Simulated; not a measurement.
# Quasiparticle gap of Ge2H (hydrogen-terminated (001) film, symmetric dihydride, 8 layers)

Aim: the quasiparticle gap of Ge2H (hydrogen-terminated (001) film, symmetric dihydride, 8 layers), starting from PBEsol.

Program: an electronic-structure code. Level of theory: PBEsol, then G0W0 on it, plane waves, PAW. Results are calculated unless marked as measured.

## 1. Set-up

The cell holds 12 atoms: 8 Ge and 4 H. Its edges and angles: a = 4.001 Å, b = 4.001 Å, c = 46.600 Å, α = 90.0°, β = 90.0°, γ = 90.0°. It derives from Ge. Vacuum lies along c.

The structure was relaxed with PBEsol (ions only). The runs that relaxed it are not among those shown. The Coulomb interaction is cut off across the vacuum.

## 2. The PBEsol band structure

Levels along a band path, at the cheap level, show where the edges lie and whether the meshes to come will hold them.

This step: DFT, PBEsol, plane waves, PAW; PAW set soft_1.

input.yaml reads:

```yaml
crystal:
  lattice:
    - [4.000810168, 0.0, 0.0]
    - [0.0, 4.000810168, 0.0]
    - [0.0, 0.0, 46.6]
  atoms:
    - { symbol: Ge, position: [0.0, 0.0, 0.3945543886] }
    - { symbol: Ge, position: [1.0, 0.5, 0.4242338144] }
    - { symbol: Ge, position: [0.5, 0.5, 0.454530241] }
    - { symbol: Ge, position: [0.5, 1.0, 0.4848297431] }
    - { symbol: Ge, position: [0.0, 0.0, 0.5151702569] }
    - { symbol: Ge, position: [1.0, 0.5, 0.545469759] }
    - { symbol: Ge, position: [0.5, 0.5, 0.5757661856] }
    - { symbol: Ge, position: [0.5, 1.0, 0.6054456114] }
    - { symbol: H, position: [0.3047525499, 1.0, 0.3744762731] }
    - { symbol: H, position: [0.6952474501, 1.0, 0.3744762731] }
    - { symbol: H, position: [0.1952474501, 1.0, 0.6255237269] }
    - { symbol: H, position: [0.8047525499, 0.0, 0.6255237269] }
  periodic: [true, true, false]
kpoints:
  mp_grid: { grid: [6, 6, 1] }
  band_path:
    path: [[0, 0, 0], [0.5, 0, 0], [0.5, 0.5, 0], [0, 0.5, 0], [0, 0, 0]]
    npoints: 10
hamiltonian:
  xc: pbesol
  pseudopotentials: { kind: paw, paw: { folder: soft_1 }, xc_functional: pbe }
scf:
  occupations: { method: fermi_dirac, width: 0.02 }
  n_extra_bands: 8
output:
  eigenvalues: true
  write_density: true
  write_potential: true
  elf: true
  volumetric_format: npy
```

Launch:

```
$ dft run input.yaml --threads 3 --pin off --max-ram 92160MiB --backend cuda --events-out ev --progress --plain --runs-dir out --devices 1 --max-vram 13GiB
```

Numbers of over 12 decimals in the logs are rounded to 6 here.

Log:

```text
scf.n_extra_bands = 8 over 58 filled bands (N_el = 116.0): the run solves 66 bands
GPUs: using 1 of 1 available (devices: 1).
Engine: dft, x86_64-unknown-linux-gnu
Pseudopotentials: kind: paw
Pseudopotential: Ge, paw, valence charge 14, recommended cutoff 420 eV (normal), soft_1/Ge.paw
Pseudopotential: H, paw, valence charge 1, recommended cutoff 420 eV (normal), soft_1/H.paw
Functional definition: PBEsol
  exchange = pbesol_x
  correlation = pbesol_c
device memory: the entry about to start is reckoned to put 6.9 GiB on a device that reports 39.7 GiB free (of which the cap on the GPU budget leaves the run 13.0 GiB)
GPU FFT provider: cuFFT
GPU libraries: cuBLAS 13.8.2, cuFFT 12.4.0, cuSOLVER 12.3.4
Crystal: 12 atoms, lattice volume = 745.902 Å³
Basis set: ecut = 420 eV, 14603 PW (Γ)
Bands: 66, of which v1, the nominal top of the filled ones, is band 58 counted from 1 (57 counted from 0)
Symmetry: 8 space group operations
Space group: Pmma (ITA 51), of the structure as read, at distance tolerance 9.1e-5 Å
k-points: 16 of 36
Non-local potential: Ge, projectors of the file, l = 0: 2, l = 1: 2, l = 2: 3, l = 3: 1
Non-local potential: H, projectors of the file, l = 0: 2, l = 1: 1
PAW form: soft (Blöchl's): semilocal exchange-correlation on the pseudo side does not see the compensation charge
PAW frozen core: Ge, regenerated for the run's functional, and the local potential with it (the file was generated under x = pbe(κ = 0.804, μ = 0.219515), c = pbe(β = 0.066725))
PAW one-centre angular grid: Ge, 590 points (default); XC on 64 Gauss nodes
PAW one-centre angular grid: H, 110 points (default); XC on 64 Gauss nodes
Initial density: superposition of atomic densities (neutral atoms: chi_scale 0, normalization atom)
Initial wavefunctions: pseudopotential atomic-orbital guess
GPU buffer pool allocated for 233280 grid points (all kernels)
GPU transforms: local potential and band sums: pruned to the plane-wave sphere, on 27×27×320
Functional: x = pbesol(κ = 0.804, μ = 0.123457), c = pbesol(β = 0.046)
SCF iter   1: F=—  HF=-34090.429207 eV  |F-HF|=—  |Δ(HF+E_count)|=         —  Δρ=2.62e-2  dr2=4.32e0  ethr=3.10e-3  ⟨swp⟩=10.1  Hψ=4796  notcnv=0
preconditioner: auto → Resta (q_TF=auto, 2.001 Å⁻¹)  ε∞=1.5  [insulator: Δε(μ)=0.990 eV  Ē_g=21.232 eV  σ=0.020 eV  W_gap=1.00  n_scr=104 (ndim 8)  ℏωp=14.6 eV  f_vac=0.694  D(μ)=0.00/eV (n_scr^D=0)  ε∞_Penn≈1.5  vacuum switching on, ρ_ref=3.3e-2 e/Å³]
SCF iter   2: F=—  HF=-34089.506222 eV  |F-HF|=—  |Δ(HF+E_count)|=   9.23e-1  Δρ=1.15e-2  dr2=1.10e0  ethr=3.10e-3  ⟨swp⟩=3.0  Hψ=1540  notcnv=0  defer=51
SCF iter   3: F=—  HF=-34089.961277 eV  |F-HF|=—  |Δ(HF+E_count)|=   4.55e-1  Δρ=6.55e-3  dr2=5.35e0  ethr=9.51e-4  ⟨swp⟩=4.6  Hψ=2132  notcnv=0  defer=44  recentre
SCF iter   4: F=—  HF=-34089.280975 eV  |F-HF|=—  |Δ(HF+E_count)|=   6.80e-1  Δρ=1.56e-3  dr2=2.76e-2  ethr=9.51e-4  ⟨swp⟩=3.9  Hψ=1581  notcnv=0  defer=54
SCF iter   5: F=—  HF=-34089.278375 eV  |F-HF|=—  |Δ(HF+E_count)|=   2.60e-3  Δρ=7.40e-4  dr2=1.78e-3  ethr=2.38e-5  ⟨swp⟩=3.2  Hψ=1689  notcnv=0  defer=56
SCF iter   6: F=—  HF=-34089.279146 eV  |F-HF|=—  |Δ(HF+E_count)|=   7.71e-4  Δρ=1.50e-4  dr2=1.67e-4  ethr=1.54e-6  ⟨swp⟩=2.8  Hψ=1614  notcnv=0  defer=56
SCF iter   7: F=—  HF=-34089.279135 eV  |F-HF|=—  |Δ(HF+E_count)|=   1.15e-5  Δρ=3.03e-5  dr2=6.33e-6  ethr=1.44e-7  ⟨swp⟩=3.8  Hψ=2275  notcnv=0  defer=56
SCF iter   8: F=—  HF=-34089.279414 eV  |F-HF|=—  |Δ(HF+E_count)|=   2.79e-4  Δρ=1.13e-5  dr2=8.53e-7  ethr=5.45e-9  ⟨swp⟩=2.4  Hψ=1949  notcnv=0  defer=56
SCF iter   9: F=-34089.279414 eV  HF=-34089.279414 eV  |F-HF|=4.47e-8  |Δ(HF+E_count)|=   8.40e-7  Δρ=2.57e-6  dr2=4.95e-8  ethr=8.62e-11  ⟨swp⟩=13.1  Hψ=5607  notcnv=0
SCF 1 converged in 9 iterations: F = -34089.279414 eV  dr2 = 4.95e-8
  greatest PAW one-centre occupation: 0.998 electrons in one spin orbital (limit 2), on the Ge atom at site 7 (counted from 0), in its partial waves of l = 2
device memory: the entry about to start is reckoned to put 5.1 GiB on a device that reports 50.0 GiB free (of which the cap on the GPU budget leaves the run 12.9 GiB)
NSCF: frozen V_eff on 41 k-points
WARN: The output density's exchange-correlation potential varies sharply where the density is thin. Do not read a vacuum level from v_tot or v_xc, or from such a field of the output density. On a cell that repeats whose density bears no net charge and no dipole along the vacuum's axis use v_es (v_loc + v_h of the components); under efield.dipole_correction with no amplitude use v_es + v_field, which holds any externa [...]
SCF converged after 9 iterations
Free energy (F): -34089.279414 eV
Harris-Foulkes:  -34089.279414 eV  (|F-HF|=4.47e-8)
Internal energy: -34089.279414 eV  (E = F + TS)
E sigma→0 (E₀):  -34089.279414 eV
Fermi energy:    -4.060473 eV
--- Per-component energies (eV) ---
  E_band       = -2652.622743
  E_kinetic    = 796.297027
  E_local      = -608800.220874  (includes V_loc(G=0)·N_el)
  E_nonlocal   = 1761.492345
  E_hartree    = 303249.370043
  E_xc         = -602.537798
  E_vxc        = -565.323984  (∫ρ·V_xc dr)
  E_paw        = -15785.504442  (= ΣΔE_a)
  E_vpaw       = -2343.661334  (= ΣTr[D̂ρ^β])
  E_aug_tail   = -0.003549  (compensation charges beyond the density's cutoff)
  E_ewald      = 285284.484332
  E_core_change = 7.343502  (= ΣΔE_core)
  E_smearing   = -0.000000  (= −TS)
  E_closure    = -0.000000  (closes the sum)
  Σ components = -34089.279414   (vs F -34089.279414, Δ=0.00e0)
--- Band table (eV; the first three rows and the last of 16) ---
  k-point 0: bands = [... 54 lower, -5.5489, -5.5031, -4.5826, -4.5714, -3.5579, -3.4156, -3.3963, -2.8054, ... 4 higher]
  k-point 1: bands = [... 54 lower, -5.8517, -5.5246, -5.1937, -4.6647, -3.0898, -2.8525, -2.8133, -1.9641, ... 4 higher]
  k-point 2: bands = [... 54 lower, -6.0777, -5.9719, -5.5073, -5.0070, -3.2527, -3.2427, -2.6694, -1.5488, ... 4 higher]
  k-point 15: bands = [... 54 lower, -7.3503, -7.3503, -7.3371, -7.3371, -2.8991, -2.8991, -2.7629, -2.7629, ... 4 higher]
  ° read free of the cell's end (the report's vacuum.weakly_bound_levels)
```

Run time: 11 s. Hardware: 1 × NVIDIA H100 80GB HBM3 (shared by 6 runs) with 3 threads of AMD EPYC 7R13 (Zen 3), shared host; peak memory 1.3 GiB; 21 s of CPU time.

The column dr2 measures how far the density is from self-consistency, as an energy; F and HF (Harris–Foulkes) agree once it is small.

This step gave:

| Quantity | Value |
| --- | --- |
| filled bands | 58 |
| gap | 1.014 eV |
| valence top at | Γ |
| conduction bottom at | Γ |
| least direct gap | 1.014 eV |
| cell height | 46.60 Å |
| thickness between outer atoms | 11.70 Å |
| ionisation potential (top face) | 4.571 eV |
| electron affinity (top face) | 3.558 eV |

The gap is direct, at Γ.

Electronic bands along the path, in eV, zero at the top of the highest nominally filled band:

```csv
point,band 55,band 56,band 57,band 58,band 59,band 60,band 61,band 62
Γ,-0.98,-0.93,-0.01,0.00,1.01,1.16,1.18,1.77
halfway,-1.22,-0.84,-0.78,-0.19,1.46,1.66,1.73,2.02
X,-1.02,-1.02,-0.92,-0.92,1.22,1.22,2.25,2.25
halfway,-2.38,-2.38,-1.90,-1.90,2.11,2.11,2.38,2.38
S,-2.78,-2.78,-2.77,-2.77,1.67,1.67,1.81,1.81
halfway,-2.45,-2.35,-1.96,-1.93,2.24,2.30,2.37,2.48
Y,-1.64,-1.02,-1.01,-0.97,1.07,1.22,2.04,3.24
halfway,-1.48,-0.96,-0.94,-0.23,1.52,1.54,1.71,2.85
Γ,-0.98,-0.93,-0.01,0.00,1.01,1.16,1.18,1.77
```

Electrostatic potential energy in the ca plane at fractional y = 0.000, with atoms of Ge and H within 0.2 Å of it. With pseudopotentials it is smooth inside the atoms' cores, unlike the true potential.

Values in eV, 6 rows by 16 columns, each cell a mean:
```
 -1  -2 -12 -25 -12  -1  -1  -2 -13  -2   0   0   0   0   0   0
 -2 -11 -15 -11  -4  -1  -3 -16 -19  -2   0   0   0   0   0   0
 -3 -22 -24  -5  -1  -1  -8 -24 -18  -1   0   0   0   0   0   0
 -2 -21 -24  -5  -1  -1  -7 -25 -17  -1   0   0   0   0   0   0
 -1  -7 -11 -17  -6  -1  -2  -9 -21  -3   0   0   0   0   0   0
 -1  -2 -14 -24 -14  -1  -1  -2  -8  -2   0   0   0   0   0   0
```
Columns run along c (16.0 Å, from fractional 0.44 to 0.79 of the cell; values clipped at the 3rd and 97th percentile), rows up along a (4.0 Å). Atoms in or near the plane, at fractional coordinates: Ge at (0.48, 0.50), Ge at (0.52, 0.00), Ge at (0.61, 0.50), H at (0.63, 0.20), H at (0.63, 0.80).

ELF in the ca plane at fractional y = 0.000, with atoms of Ge and H within 0.2 Å of it. It is the smooth field of the valence electrons, not physical close to the nuclei.

Ten even steps from '0' (0.00 × 1e-1) to '9' (9.97 × 1e-1), each cell a mean:
```
00001354221343100000136775200000000000000000
00013566433442000012379999730000000000000000
00234467654321000133469999841000000000000000
01343335654210001344335898620000000000000000
02442223542000001443222454200000000000000000
12442423442000001443232443100000000000000000
02443224553100001343224676410000000000000000
01234456764310000234457999741000000000000000
00123567544431000023479999841000000000000000
00012465322443100001258998510000000000000000
00001344242343100000013432100000000000000000
```
Columns run along c (16.0 Å, from fractional 0.44 to 0.79 of the cell), rows up along a (4.0 Å). Atoms in or near the plane, at fractional coordinates: Ge at (0.48, 0.50), Ge at (0.52, 0.00), Ge at (0.61, 0.50), H at (0.63, 0.20), H at (0.63, 0.80).

## 3. G0W0 on the 4×4×1 mesh

G0W0 replaces the xc potential by the self-energy, built once from these orbitals. Only a window of levels is corrected, while the sums run over the empty bands that the input names. This step takes PAW set soft_1 files.

This step: G0W0 on PBEsol, plane waves, PAW; PAW set soft_1.

input.yaml, the sections that differ from step 2:

```yaml
kpoints:
  mp_grid: { grid: [4, 4, 1] }
scf:
  occupations: { method: fixed }
  convergence: { dr2_threshold: 1.0e-10 }
gw:
  n_empty_bands: 1100
  ecut_chi: 75.0
  qp_bands: [v4, c4]
  qp_kpoints: band_edges
  screening: { model: contour_deformation }
# crystal, hamiltonian: as in step 2
# output: removed
```

Log:

```text
GPUs: using 1 of 1 available (devices: 1).
[...]
GPU FFT provider: cuFFT
GPU libraries: cuBLAS 13.8.2, cuFFT 12.4.0, cuSOLVER 12.3.4
Crystal: 12 atoms, lattice volume = 745.902 Å³
Basis set: ecut = 420 eV, 14603 PW (Γ)
Bands: 70, of which v1, the nominal top of the filled ones, is band 58 counted from 1 (57 counted from 0)
Symmetry: 8 space group operations
[...]
k-points: 9 of 16
[...]
GPU buffer pool allocated for 233280 grid points (all kernels)
[...]
SCF iter   1: F=—  HF=-34090.162103 eV  |F-HF|=—  |Δ(HF+E_count)|=         —  Δρ=2.64e-2  dr2=4.39e0  ethr=3.10e-3  ⟨swp⟩=6.1  Hψ=2205  notcnv=0  defer=82
[...]
SCF iter  14: F=-34088.996928 eV  HF=-34088.996928 eV  |F-HF|=1.67e-10  |Δ(HF+E_count)|=  3.64e-10  Δρ=2.41e-8  dr2=2.37e-11  ethr=1.00e-12  ⟨swp⟩=16.8  Hψ=2800  notcnv=0
SCF 1 converged in 14 iterations: F = -34088.996928 eV  dr2 = 2.37e-11
[...]
NSCF: frozen V_eff on 9 k-points
the band table was solved once the SCF had ended and its energy, with any forces and stress, was formed, with the checks that follow a solve (2819 applications of the Hamiltonian). They found nothing against the state; the energy, forces and stress were not computed again (output.eigenvalues in the input reference)
[...]
G₀W₀ screening: q 1/9
[... further progress lines ...]
SCF converged after 14 iterations
Free energy (F): -34088.996928 eV
[...]
Internal energy: -34088.996928 eV  (E = F + TS)
E sigma→0 (E₀):  -34088.996928 eV
Fermi energy:    -4.525564 eV
[...]
--- Band table (eV; the first three rows and the last of 9) ---
  k-point 0: bands = [... 54 lower, -5.5098, -5.4667, -4.5369, -4.5256, -3.5220, -3.3735, -3.3536, -2.7710, ... 8 higher]
  k-point 1: bands = [... 54 lower, -6.0097, -5.4867, -5.4657, -4.7516, -3.0113, -2.9935, -2.8140, -1.6842, ... 8 higher]
  k-point 2: bands = [... 54 lower, -6.1694, -5.5467, -5.5247, -5.4948, -3.4654, -3.3097, -2.4891, -1.2966, ... 8 higher]
  k-point 8: bands = [... 54 lower, -7.3150, -7.3150, -7.2968, -7.2968, -2.8600, -2.8600, -2.7214, -2.7214, ... 8 higher]
  ° read free of the cell's end (the report's vacuum.weakly_bound_levels)
--- G₀W₀: contour deformation, 7 samples at zero and on the imaginary axis and 1 off it, 16 q-points, 1100 empty bands' worth ---
  eigenvalues of the whole cell's RPA ε∞ on this k-mesh (on a slab, of 1 + 4πα/V) = 1.2470, 8.9657, 9.1571; static W/v taken at q = 0 is 0.268408
  gw.qp_kpoints: band_edges: 6 of 9 stored k-points solved, in 1 pass; an edge of the gap read off the rows below is read off those points alone
    valence top: of the k-points left out ik 4 came nearest to being solved in a further pass, in band 57 (counted from 1, as in the quasiparticle table): it holds the edge there only if its correction is more favourable than any solved in that band by at least 1.255 eV; those differ by 0.183 eV
    conduction bottom: of the k-points left out ik 4 came nearest to being solved in a further pass, in band 59 (counted from 1, as in the quasiparticle table): it holds the edge there only if its correction is more favourable than any solved in that band by at least 0.880 eV; those differ by 0.331 eV
    ik  band        ε_KS         Σx   Σc(E_QP)       V_xc       Z   E_QP_lin       E_QP  E_QP is
     0    55     -5.5098   -15.1301     1.3436   -13.4303  0.7477    -5.8747    -5.8660  root
     0    56     -5.4667   -14.9703     0.7814   -14.1097  0.7283    -5.5460    -5.5458  root
     0    57     -4.5369   -15.2292     0.9369   -14.0504  0.7321    -4.7813    -4.7788  root
     0    58     -4.5256   -15.5679     1.0973   -14.1747  0.7312    -4.8254    -4.8215  root
     0    59     -3.5220   -10.9274    -3.4465   -14.8504  0.7386    -3.0336    -3.0455  root
     0    60     -3.3735    -7.6564    -3.6589   -11.5187  0.7403    -3.1682    -3.1700  root
     0    61     -3.3536    -7.4474    -3.6694   -11.3035  0.7408    -3.1654    -3.1669  root
     0    62     -2.7710    -7.5445    -3.7448   -11.5172  0.7279    -2.5382    -2.5431  root
     1    55     -6.0097   -14.9021     1.2792   -13.3583  0.7202    -6.2777    -6.2743  root
     1    56     -5.4867   -14.4030     0.9507   -13.2338  0.7276    -5.7073    -5.7052  root
     1    57     -5.4657   -15.7120     1.5808   -13.7064  0.7137    -5.8908    -5.8905  root
     1    58     -4.7516   -15.5732     1.1585   -14.1165  0.7296    -5.0538    -5.0498  root
     1    59     -3.0113    -9.2397    -3.6609   -13.2646  0.7357    -2.6408    -2.6474  root
     1    60     -2.9935    -9.6329    -3.6338   -13.6386  0.7364    -2.6148    -2.6216  root
     1    61     -2.8140    -7.7795    -3.8287   -11.8436  0.7368    -2.5760    -2.5786  root
     1    62     -1.6842    -7.5073    -3.8366   -11.6401  0.7362    -1.3815    -1.3880  root
     2    55     -6.1694   -14.3929     1.2721   -12.8593  0.7200    -6.4344    -6.4310  root
     2    56     -5.5467   -15.3524     1.3999   -13.6260  0.7206    -5.8790    -5.8732  root
     2    57     -5.5247   -15.3567     1.4015   -13.6466  0.7239    -5.8383    -5.8333  root
     2    58     -5.4948   -15.3995     1.3869   -13.6915  0.7220    -5.8213    -5.8158  root
     2    59     -3.4654    -9.3687    -3.5089   -13.2167  0.7402    -3.1208    -3.1262  root
     2    60     -3.3097    -9.6108    -3.5588   -13.5305  0.7385    -2.9427    -2.9490  root
     2    61     -2.4891    -8.8565    -3.9017   -13.1519  0.7654    -2.0819    -2.0954  root
     2    62     -1.2966    -8.0728    -3.9582   -12.4899  0.7259    -0.8259    -0.8377  root
     3    55     -5.7542   -14.8956     1.2220   -13.3804  0.7233    -6.0515    -6.0473  root
     3    56     -5.3735   -15.3076     1.3383   -13.6371  0.7170    -5.7192    -5.7056  root
     3    57     -5.3145   -14.9334     1.0983   -13.5583  0.7279    -5.5948    -5.5913  root
     3    58     -4.7169   -15.4146     1.0579   -14.0897  0.7301    -4.9870    -4.9839  root
     3    59     -3.0802    -8.7420    -3.5752   -12.6554  0.7373    -2.7363    -2.7420  root
     3    60     -2.8669    -9.6572    -3.5344   -13.4985  0.7344    -2.5556    -2.5600  root
     3    61     -2.7985    -8.0761    -3.7986   -12.1191  0.7369    -2.5513    -2.5540  root
     3    62     -2.5160    -8.9078    -3.7781   -13.0705  0.7245    -2.1146    -2.1314  root
     6    55     -5.5421   -15.3551     1.4040   -13.6330  0.7225    -5.8660    -5.8602  root
     6    56     -5.5421   -15.3551     1.4040   -13.6330  0.7225    -5.8660    -5.8602  root
     6    57     -5.4569   -15.4851     1.4031   -13.7281  0.7188    -5.8181    -5.8108  root
     6    58     -5.4569   -15.4851     1.4031   -13.7281  0.7188    -5.8181    -5.8108  root
     6    59     -3.3122    -9.7233    -3.4484   -13.4963  0.7379    -2.9827    -2.9875  root
     6    60     -3.3122    -9.7233    -3.4484   -13.4963  0.7379    -2.9827    -2.9875  root
     6    61     -2.2845    -8.7660    -3.9161   -13.0896  0.7584    -1.8541    -1.8769  root
     6    62     -2.2845    -8.7660    -3.9161   -13.0896  0.7584    -1.8541    -1.8769  root
     8    55     -7.3150   -15.2032     2.1302   -12.6195  0.6996    -7.7819    -7.7685  root
     8    56     -7.3150   -15.2032     2.1302   -12.6195  0.6996    -7.7819    -7.7685  root
     8    57     -7.2968   -14.7518     1.9300   -12.4655  0.6998    -7.6608    -7.6531  root
     8    58     -7.2968   -14.7518     1.9300   -12.4655  0.6998    -7.6608    -7.6531  root
     8    59     -2.8600    -7.2094    -3.6111   -10.9665  0.7411    -2.7131    -2.7140  root
     8    60     -2.8600    -7.2094    -3.6111   -10.9665  0.7411    -2.7131    -2.7140  root
     8    61     -2.7214    -7.2837    -3.6824   -11.1240  0.7419    -2.5624    -2.5634  root
     8    62     -2.7214    -7.2837    -3.6824   -11.1240  0.7419    -2.5624    -2.5634  root
```

The job ended after 97 s (1 × NVIDIA H100 80GB HBM3 (shared by 6 runs) with 3 threads; peak memory 5.5 GiB).

Numbers from this step:

```
bands summed                                 : 1158
plane waves in the screening matrix          : 1053
q-points in the mesh                         : 16
G0W0 gap on the mesh                         : 1.609 eV
k of the valence top                         : 0, 0, 0
k of the conduction bottom                   : 0, 0, 0
starting gap on the mesh                     : 1.004 eV
Z at the valence top                         : 0.7321
Z at the conduction bottom                   : 0.7403
least direct G0W0 gap on the computed points : 1.609 eV
```

The gap on the mesh goes from 1.00 eV to 1.61 eV, a correction of +0.61 eV, though a band edge has moved to another state.

Limits: finite bands, cutoff and mesh; coarse mesh for a sheet; no spin-orbit coupling. v1 is the top filled band, c1 the lowest empty one. Levels before and after the correction, in eV, zero at the valence-band top of each column:

```csv
,conduction bottom,valence top
Kohn-Sham,1.00,0.00
G0W0,1.61,0.00
```

```csv
,level,occupation,energy (eV)
Kohn-Sham,Γ v4,2,-0.984
Kohn-Sham,Γ v3,2,-0.941
Kohn-Sham,Γ v2,2,-0.011
Kohn-Sham,Γ v1,2,0.000
Kohn-Sham,Γ c1,0,1.004
Kohn-Sham,Γ c2,0,1.152
Kohn-Sham,Γ c3,0,1.172
Kohn-Sham,Γ c4,0,1.755
G0W0,Γ v4,2,-1.087
G0W0,Γ v3,2,-0.767
G0W0,Γ v2,2,0.000
G0W0,Γ v1,2,-0.043
G0W0,Γ c1,0,1.733
G0W0,Γ c2,0,1.609
G0W0,Γ c3,0,1.612
G0W0,Γ c4,0,2.236
```

The parts of the quasiparticle energy at the two band edges (eV; QP = start + Σx + Σc − Vxc):

```csv
run,edge,start,Σx,Σc,Vxc,Z,QP
G0W0,valence top,-4.54,-15.23,0.94,-14.05,0.73,-4.78
G0W0,conduction bottom,-3.37,-7.66,-3.66,-11.52,0.74,-3.17
```

 Where G0W0 reorders the edges (G0W0), the two states listed lie further apart at the start than the starting gap.

(Continued in part 2 of 2.)

[Paths, hosts, dates, memory and timing lines, banners, echoed tables and standing remarks are left out of the program output.]

[Logs are printed without paths, hosts, clocks, repeated set-up lines and the standing remarks that a program may print on its own settings, such as how far it seeks lower states.]

[Runs of the session that timed out or met a known fault of the program may be left out.]

[Cells called generated may have been cut or substituted from an entry of the Crystallography Open Database or the Materials Project.]

[Hosts, paths, dates, database ids (printed as entryN), source tags and the programs' standing remarks are cut or masked in the printed files.]
